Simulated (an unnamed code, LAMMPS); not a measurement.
# Glassy 46SiO2-16Al2O3-16BaO-16Li2O-5Sc2O3 (mol %) (121 atoms): cost and accuracy of settings, part 3 of 3

One fixed geometry of glassy 46SiO2-16Al2O3-16BaO-16Li2O-5Sc2O3 (mol %) (121 atoms) is solved on a ladder of settings. A setting counts as converged where the r.m.s. difference of forces stays under 1 % of the r.m.s. force.

unnamed code; Kohn-Sham DFT, PBE, PAW (set soft_2), plane waves.

The cell: 17 Si, 12 Al, 6 Ba, 12 Li, 4 Sc and 70 O. The quench rate of 100 K/ps far exceeds what a furnace or splat quench reaches. The starting topology of bonds comes from the classical model. Only the Γ point is sampled, in a cell whose shortest periodic width is 11 Å. No spin–orbit coupling is included.

So far. Step 7 (Cutoff 500 eV): Forces differ from the reference by 0.56 meV/Å r.m.s., 0.065 % of their size, well within a tolerance of 1 %; the energy by -3.0 meV/atom. Step 8 (Changed: scf.convergence.dr2_threshold = 1e-08 and …): Forces differ from the reference by 0.009 meV/Å r.m.s., 0.001 % of their size, well within a tolerance of 1 %.

**10. What the reference run shows**

The comparisons rest on this run, so its electronic structure is set out here.

Length of the force by element:

```
element  coordination  atoms  mean length of the force (eV/Å)  spread   least   most
     Al           all     12                            0.966   0.322   0.524   1.55
     Ba           all      6                            0.544   0.175   0.370  0.845
     Li           all     12                            0.456   0.208  0.0639  0.865
      O           all     70                             1.63    0.64   0.221   3.31
     Sc           all      4                             1.05   0.240   0.694   1.29
     Si           all     17                             1.20   0.542  0.0485   2.39
```

Löwdin charges by element (they lack the spilled electrons, 0.062 e an atom on average):

| element | coordination | atoms | mean charge (e) | spread | least | most |
| --- | --- | --- | --- | --- | --- | --- |
| Al | all | 12 | 1.25 | 0.0645 | 1.14 | 1.34 |
| Ba | all | 6 | 1.93 | 0.0243 | 1.89 | 1.96 |
| Li | all | 12 | 0.779 | 0.014 | 0.759 | 0.808 |
| O | all | 70 | -0.886 | 0.0675 | -1.08 | -0.780 |
| Sc | all | 4 | 1.27 | 0.0251 | 1.24 | 1.31 |
| Si | all | 17 | 1.68 | 0.0392 | 1.61 | 1.75 |

States in the cell by windows of 1 eV, zero at the Fermi level; the larger projections on atomic orbitals stand beside the total:

| from (eV) | to (eV) | total | O p | Sc d | Ba p |
| --- | --- | --- | --- | --- | --- |
| -14 | -13 | 23.3 | 0.7 | 0.0 | 21.9 |
| -13 | -12 | 12.7 | 0.4 | 0.0 | 11.9 |
| -12 | -11 | 0.0 | 0.0 | 0.0 | 0.0 |
| -11 | -10 | 13.9 | 9.4 | 0.0 | 0.1 |
| -10 | -9 | 10.4 | 7.3 | 0.0 | 0.0 |
| -9 | -8 | 21.6 | 16.2 | 0.0 | 0.1 |
| -8 | -7 | 35.1 | 27.1 | 0.3 | 0.1 |
| -7 | -6 | 47.9 | 38.1 | 0.8 | 0.1 |
| -6 | -5 | 70.2 | 59.9 | 1.2 | 0.3 |
| -5 | -4 | 85.1 | 77.1 | 1.4 | 0.3 |
| -4 | -3 | 86.8 | 81.4 | 0.9 | 0.3 |
| -3 | -2 | 45.0 | 42.8 | 0.3 | 0.1 |
| -2 | -1 | 4.0 | 3.8 | 0.0 | 0.0 |
| -1 | 1 | 0.0 | 0.0 | 0.0 | 0.0 |
| 1 | 2 | 5.7 | 0.4 | 3.9 | 0.0 |
| 2 | 3 | 22.0 | 1.8 | 15.3 | 0.0 |
| 3 | 4 | 35.9 | 2.4 | 7.3 | 0.0 |
| 4 | 5 | 38.9 | 2.8 | 4.4 | 0.1 |

Between -26 and -14 eV lie 140 more states.

The stored curve holds about 596 of the 664 electrons; the rest, give or take the few that broadening carries across the Fermi level, lie in deeper levels below its range.

Not all projections were asked for or kept, so they needn't add up to the total.

The levels nearest the highest filled one (over half full), pooled over k-points and spins:

```csv
level less the highest filled one (eV),occupation
-0.744,2
-0.691,2
-0.649,2
-0.578,2
-0.382,2
0,2
3.05,0
3.26,0
3.47,0
3.62,0
3.73,0
3.80,0
```

Valence density in the ac plane at fractional y = 0.251, with atoms of Si and Al and Li and Sc and O within 0.2 Å of it. It is the smooth field of the valence electrons, not physical close to the nuclei.

Ten steps, logarithmic in the rise over the least value, from '_' (0.0 e/Å³) to '@' (6.5 e/Å³), each cell a mean:
```
__....::--::..--++##%%**==--::::::..............________________
____..++%%##--==**@@@@%%++::..________......________......______
......++%%##----++%%%%##==::______..::----::......::::--::....__
::::::::--::..::--==++==--::..__..--++****++--::::::------::..::
====--::..::::::::::==**##**==..::==##%%%%**==::::::------::::--
====------==**++==--**@@@@@@##--::--**####**==::....::::......--
--==----++##%%%%**==**@@@@@@**::..::--====--::::......______..::
====::--++##%%%%**==--++****==::............::::::::..____..::--
++++----====++++--::..--==****++--..______..----==--..____..--==
++==----::::::........--**@@@@%%==::______..--====--..____..--==
----::....______....::==**@@@@%%==::______..::::::::..____....::
==::..______..::--------++****++--..______..............____..==
@@++..____..--++####**==------::..______..::::::::....::....++@@
##==........==##@@@@%%++--::....______....::--::::::::::::::==##
::--====::::==**%%%%##==::..__________....::::::....::::::....::
==##%%##++----==++++==::..__________..........................::
++%%@@@@##==::::::::::..__________..::--==--::..________......::
==**%%##++--::::------..__________::==**##**==::________::--::::
::--====--::--==**##**--..________::++##%%##++::..______..::....
............--**%%@@%%++--..____..::--++**++--::__________......
__..........::++%%@@%%**--::::::::::::------::::..______________
__..::::::....--++****==--==++++++==--......::::::..____________
..::----::......::----::::==******++--......::::::..____________
__..::::::......--==++==--====++++--::::..::::::....____________
```
Columns run along a (11.4 Å), rows up along c (11.4 Å). Atoms in or near the plane, at fractional coordinates: Si at (0.36, 0.05), Al at (0.63, 0.08), Li at (0.99, 0.46), Li at (0.14, 0.91), Sc at (0.38, 0.74), O at (0.44, 0.57), O at (0.31, 0.92), O at (0.08, 0.30), O at (0.28, 0.42).

Electrostatic potential energy in the ac plane at fractional y = 0.251, with atoms of Si and Al and Li and Sc and O within 0.2 Å of it. With pseudopotentials it is smooth inside the atoms' cores, unlike the true potential.

Values in eV, 13 rows by 16 columns, each cell a mean:
```
  9   2  -7   6 -11 -23   3   9  10   9   8   9   9   8   8   9
  9   0 -13   4  -4 -10   6   9  11   9   9   9   6   2   4   8
  8   7   7   8   6 -12 -22  -3   8 -15 -15   4   4   2   4   8
 -4 -20 -11 -22  -1 -23 -33  -9   8   7   4   4   7   8   8   8
-12 -33 -15  -2   8   3  -4  -1  10  11  10   9  10  11  11   8
  5   1   6  10  10   8 -19 -28  10  11  10   9  10  11  10   8
-10   7  10  10  -1  -1  -1   5  11   9   6   5   7   9   8  -9
 -5   8  10  -1 -33  -8   5   9  10   8   5   3   6   9   8  -4
 -4 -21  -1  -5  -4   8  11  11  11   9   8   7   8   9   7   7
  0 -15  -4  -9  -4   9  11  11  11   3  -8   9   9   6  -2   4
 10  10   8   2 -27  -9  10  11  10   1  -8   8  10   8   6   8
  9   8  10  10  -9 -23 -14   3   3  -7  -5  -2   9  10  10  10
  9   7   8   9   0 -32 -27  -2   2  -5  -6   1  10  10  10  10
```
Columns run along a (11.4 Å; values clipped at the 3rd and 97th percentile), rows up along c (11.4 Å). Atoms in or near the plane, at fractional coordinates: Si at (0.36, 0.05), Al at (0.63, 0.08), Li at (0.99, 0.46), Li at (0.14, 0.91), Sc at (0.38, 0.74), O at (0.44, 0.57), O at (0.31, 0.92), O at (0.08, 0.30), O at (0.28, 0.42).

Mean Löwdin charges: Al +1.25, Ba +1.93, Li +0.78, O -0.89, Sc +1.27, Si +1.68 e (they miss 1.1 % of the electrons, so they add up to more than the cell's charge). The largest share in the top eV of filled states is O p (97 % of the projected weight), and in the lowest eV of empty states Sc d (78 % of the projected weight).

**11. Distances and neighbours**

These statistics describe the geometry on which the runs were made.

Density 3.33 g/cm³, 12.38 Å³ an atom.

g(r), total and by pair (bins of 0.2 Å):

```
r (Å)  total   O-O  O-Si  O-Al  O-Li  O-Ba  O-Sc
 1.50   1.12  0.00  6.90  0.00  0.00  0.00  0.00
 1.70   2.12  0.00  6.40  9.43  0.00  0.00  0.00
 1.90   0.47  0.00  0.00  1.68  2.40  0.00  0.00
 2.10   0.94  0.00  0.00  0.15  4.96  0.00  8.80
 2.30   0.12  0.00  0.00  0.00  0.52  0.00  1.25
 2.50   0.74  1.86  0.00  0.11  0.33  0.21  0.00
 2.70   1.36  3.08  0.00  0.09  0.39  2.13  0.29
 2.90   1.09  1.76  0.12  0.32  0.43  3.75  0.24
 3.10   1.09  1.07  0.36  0.31  0.73  1.50  0.22
 3.30   1.07  0.83  0.55  0.79  1.30  0.91  0.20
 3.50   0.91  0.78  1.27  0.99  0.69  0.60  0.17
 3.70   1.01  0.71  1.46  1.25  0.93  0.94  1.10
 3.90   0.96  0.61  1.72  1.17  1.31  0.56  0.85
 4.10   1.18  0.74  1.91  1.60  1.43  1.27  1.91
 4.30   1.00  0.53  1.50  1.73  1.57  0.61  1.71
 4.50   0.97  0.67  0.97  1.20  1.05  0.98  1.68
 4.70   0.94  1.17  0.64  0.74  1.00  1.04  1.35
 4.90   1.02  1.45  0.68  0.83  0.65  1.23  1.05
 5.10   1.03  1.57  0.47  0.60  0.79  1.32  0.74
 5.30   1.06  1.33  0.70  0.75  0.84  1.37  0.84
 5.50   0.96  0.99  0.93  0.94  0.96  1.03  0.29
```

Bonds by pair of elements; cutoffs follow the first minimum of g(r), held within bounds set by covalent radii, and pairs that aren't listed don't count as bonded:

| pair A-B | cutoff (Å) | bonds | mean length (Å) | spread (Å) | shortest (Å) | B about A | A about B |
| --- | --- | --- | --- | --- | --- | --- | --- |
| O-Si | 2.08 | 68 | 1.60 | 0.03 | 1.54 | 0.971 | 4 |
| O-Al | 2.19 | 48 | 1.75 | 0.051 | 1.63 | 0.686 | 4 |
| O-Li | 2.48 | 47 | 2.07 | 0.108 | 1.92 | 0.671 | 3.92 |
| O-Ba | 3.29 | 47 | 2.91 | 0.167 | 2.58 | 0.671 | 7.83 |
| O-Sc | 2.76 | 22 | 2.15 | 0.147 | 2.04 | 0.314 | 5.5 |

The cutoff for O-Ba falls short of the minimum of g(r), so counts run low and odd coordinations can be artefacts.

How many atoms have how many bonded neighbours:

```
element  mean   2   3   4  5  6  8  9
     Al     4   0   0  12  0  0  0  0
     Ba  7.83   0   0   0  0  1  4  1
     Li  3.92   0   2   9  1  0  0  0
      O  3.31  11  30  25  4  0  0  0
     Sc   5.5   0   0   0  2  2  0  0
     Si     4   0   0  17  0  0  0  0
```

Oxygen atoms by the number of network formers (Si, P, Ge, B, Al, As, Ga) bound to them:

| network formers bound to O | O atoms | per cent |
| --- | --- | --- |
| 0 | 1 | 1.4 |
| 1 | 23 | 32.9 |
| 2 | 45 | 64.3 |
| 3 | 1 | 1.4 |

Network units: each former by its oxygen neighbours and how many of them bridge to another former:

```csv
former,O neighbours,bridging O,atoms
Si,4,1,1
Si,4,2,4
Si,4,3,8
Si,4,4,4
Al,4,2,1
Al,4,3,2
Al,4,4,9
```

Rings of the network by King's shortest-path rule, up to 12 atoms, one path for each pair of neighbours; H, halogens, alkali and alkaline-earth atoms are left out, and the last column divides by all other atoms, bonded or not:

```csv
ring size (atoms),rings,per network atom
4,4,0.039
6,6,0.058
8,18,0.175
10,19,0.184
12,15,0.146
```

Counting bonds to Si and Al alone, not to Sc, 64 % of the oxygens join two of these atoms and 33 % one; 1 % join three; 1 % join none. The commonest Si unit has 4 oxygens, 3 of them shared with other formers (8 of 17 atoms). Rings of 10 atoms are the most common (31 % of those counted); sizes run from 4 to 12, where the search stops.

A closer look about O89, which bears the longest force: 12 atoms, nearest first, numbered in the order of the input, with positions taken from that point.

| atom | x | y | z | distance (Å) | bonds | Löwdin charge (e) | Fx | Fy | Fz (eV/Å) |
| --- | --- | --- | --- | --- | --- | --- | --- | --- | --- |
| O89 | 0.00 | 0.00 | 0.00 | 0.00 | 3 | -0.97 | 2.65 | -1.97 | -0.20 |
| Si12 | -1.33 | 0.77 | 0.15 | 1.54 | 4 | 1.64 | 0.66 | 1.56 | -0.17 |
| O93 | -0.79 | 2.34 | 0.01 | 2.47 | 3 | -0.81 | -0.45 | 1.07 | -0.18 |
| O109 | -2.11 | 0.49 | 1.51 | 2.64 | 4 | -0.91 | -1.69 | -1.20 | 1.49 |
| O66 | -2.43 | 0.52 | -0.98 | 2.68 | 3 | -0.87 | -1.59 | -0.44 | -1.64 |
| Ba35 | 1.76 | -0.61 | 2.04 | 2.77 | 8 | 1.92 | -0.38 | -0.07 | -0.36 |
| Ba30 | 1.62 | -0.16 | -2.35 | 2.86 | 8 | 1.94 | -0.40 | -0.02 | 0.58 |
| O116 | 1.37 | -2.50 | -0.22 | 2.86 | 4 | -0.88 | 0.81 | 1.61 | 0.03 |
| Si5 | -0.08 | -2.87 | 0.30 | 2.89 | 4 | 1.74 | 0.13 | -2.17 | -0.99 |
| O115 | -0.43 | -2.30 | 1.75 | 2.92 | 4 | -0.90 | -0.47 | 1.85 | 0.56 |
| Al24 | 0.92 | 2.76 | 0.48 | 2.95 | 4 | 1.32 | -1.51 | 0.08 | 0.08 |
| O117 | -1.19 | -2.67 | -0.83 | 3.04 | 2 | -0.80 | -1.52 | 0.61 | 0.87 |

The column of bonds counts only the pairs O-Si within 2.08 Å, O-Al within 2.19 Å, O-Li within 2.48 Å, O-Ba within 3.29 Å, O-Sc within 2.76 Å; other neighbours, such as metal atoms beside each other in a compound, aren't counted, and periodic images can show an atom twice.

**12. Outcome**

```json
{
 "free energy per atom": "-858.1276 eV/atom",
 "pressure": "7.228 GPa",
 "r.m.s. force component": "0.8572 eV/Å",
 "gap (highest filled to lowest empty level)": "3.048 eV",
 "wall time of the 6 DFT runs": "2.4 min"
}
```

Tightening the reference moves its forces by 0.065 % with a cutoff of 500 eV, within the tolerance. No finished run tests a denser k-mesh on its own, so convergence there is open. Of the other numerical variants, scf.convergence.dr2_threshold = 1e-08 and scf.n_extra_bands = 4 (0.001 %) stays within 1 % of the reference. Among the changes of functional, dispersion, potentials or spin set against this reference that can be judged, dispersion D4 moves the forces most, by 11 meV/Å r.m.s. (1.3 %). Left aside here: spin polarised (0.016 meV/Å).

Between filled and empty levels lie 3.05 eV (at Γ alone); a semilocal functional tends to put such gaps too low. In a disordered cell it changes from sample to sample, and tail or defect levels can set it.

What to keep in mind: The geometry was minimised with a classical potential after classical dynamics and isn't relaxed at this level: its force components are 0.86 eV/Å r.m.s. The pressure of 7.2 GPa belongs to a cell and atoms that aren't relaxed at this level.

Wall times in the study that this comes from, which may hold more runs than are used here (Ba6Li12Sc4Al12Si17O70, 121 atoms), on shared hosts:

| program | run | level | k-mesh | cutoff | hardware | runs | wall time |
| --- | --- | --- | --- | --- | --- | --- | --- |
| unnamed code | SCF and DOS | PBE | 1×1×1 | 420 eV | 8 threads of Arm Neoverse V2 | 2 | 13 to 16 s each |
| unnamed code | SCF and DOS | PBE | 1×1×1 | 930 eV | 8 threads of Arm Neoverse V2 | 1 | 55 s |
| unnamed code | SCF and DOS | PBE, spin-polarised | 1×1×1 | 420 eV | 8 threads of Arm Neoverse V2 | 1 | 26 s |
| unnamed code | SCF and DOS | PBE+D4 | 1×1×1 | 420 eV | 8 threads of Arm Neoverse V2 | 1 | 16 s |
| unnamed code | SCF and DOS | PBE | 1×1×1 | 500 eV | 8 threads of Arm Neoverse V2 | 1 | 19 s |

[Logs are printed without paths, hosts, clocks, repeated set-up lines and the standing remarks that a program may print on its own settings, such as how far it seeks lower states.]

[Hosts, paths, dates, database ids (printed as entryN), source tags and the programs' standing remarks are cut or masked in the printed files.]
